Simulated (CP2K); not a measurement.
Two runs for the N K edge of cyanoacetylene. Run A: CP2K XAS_TDP, all-electron GAPW, PBEh(45%), aug-cc-pVTZ, TDA, no relativity. Run B differs in one setting.

First lines with a strength over 0.0015. A:

```csv
atom,energy (eV),states,"strength, one atom"
N4 (bonded to C),394.56,2,0.1060
,400.82,2,0.0054
,401.11,1,0.0025
,402.11,1,0.0067
,402.54,2,0.0166
```

B:

| atom | energy (eV) | states | strength, one atom |
| --- | --- | --- | --- |
| N4 (bonded to C) | 394.56 | 2 | 0.1073 |
|  | 400.65 | 1 | 0.0016 |
|  | 401.84 | 2 | 0.0171 |
|  | 403.00 | 1 | 0.0027 |
|  | 403.52 | 2 | 0.0033 |

Which was it: the functional, scalar relativity switched on, the basis, GW2X switched on?

The basis (basis from aug-cc-pVTZ to pc-2; the lines alone don't name the new value). A basis moves diffuse and continuum lines far more than the leading valence line. Against PBEh(45%) in aug-cc-pVTZ, the leading lines stay where they were. The next line of N4 over the strength cut lies 6.09 eV higher, against 6.26.

Run times and hardware (CP2K, PBEh(45%), all-electron, C3HN, 5 atoms), all on 2 threads of Arm Neoverse V2, shared host:

| run | basis | wall time |
| --- | --- | --- |
| core-level spectrum | aug-cc-pVTZ | 21 s |
| core-level spectrum (altered settings) | pc-2 | 31 s |

[Banner, clock and machine lines of the logs are left out without a mark of their own.]

[Logs are printed without paths, hosts, clocks, repeated set-up lines and the standing remarks that a program may print on its own settings, such as how far it seeks lower states.]

[Hosts, paths, dates, database ids (printed as entryN), source tags and the programs' standing remarks are cut or masked in the printed files.]
